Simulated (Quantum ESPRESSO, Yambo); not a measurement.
CdBr2 (1T monolayer), treated twice.

The cell holds 3 atoms: 1 Cd and 2 Br. Cell: a = 4.066 Å, b = 4.066 Å, c = 15.000 Å, α = 90.0°, β = 90.0°, γ = 120.0°. Vacuum lies along c.

```xyz
3
Lattice="4.0656 0.0000 0.0000 -2.0328 3.5209 0.0000 0.0000 0.0000 15.0000" Properties=species:S:1:pos:R:3
Cd    0.0000    0.0000    7.5000
Br    0.0000    2.3473    9.0650
Br    2.0328    1.1736    5.9350
```

The structure was relaxed with PBE. The runs that relaxed it are not among those shown.

The first (Yambo, G0W0 on PBE, norm-conserving files, 6×6×1 mesh, 220 bands, screening to 142.9 eV, Godby-Needs plasmon pole) moved the gap on the mesh from 3.23 eV to 6.07 eV.

**Question.** What gap does the second give (Yambo, one-shot Hartree-Fock on PBE, norm-conserving files, 6×6×1 mesh, 220 bands, static)?

11.34 eV, that is +5.27 eV from the first. Without screening, exchange opens the gap far too much.

The many-body steps are scalar-relativistic: spin-orbit coupling is not in them.

Measured cost of this study's runs, whether or not they are used above (CdBr2, 3 atoms, cutoff 94 Ry), all on 8 MPI ranks of Arm Neoverse V2, shared host:

| program | run | level | k-mesh | bands | wall time |
| --- | --- | --- | --- | --- | --- |
| Quantum ESPRESSO's pw.x | SCF | PBE | 9×9×1 | – | 30 s |
| Quantum ESPRESSO's pw.x | states at fixed density | PBE | 6×6×1 | 443 | 3.9 min |

Each time is that of one step. Some steps read the files of earlier runs, which need not all be listed here.

[Paths, hosts, dates, memory and timing lines, banners, echoed tables and standing remarks are left out of the program output.]

[Logs are printed without paths, hosts, clocks, repeated set-up lines and the standing remarks that a program may print on its own settings, such as how far it seeks lower states.]

[Runs of the session that timed out or met a known fault of the program may be left out.]

[Hosts, paths, dates, database ids (printed as entryN), source tags and the programs' standing remarks are cut or masked in the printed files.]

[This study's Quantum ESPRESSO runs used version 7.5.]
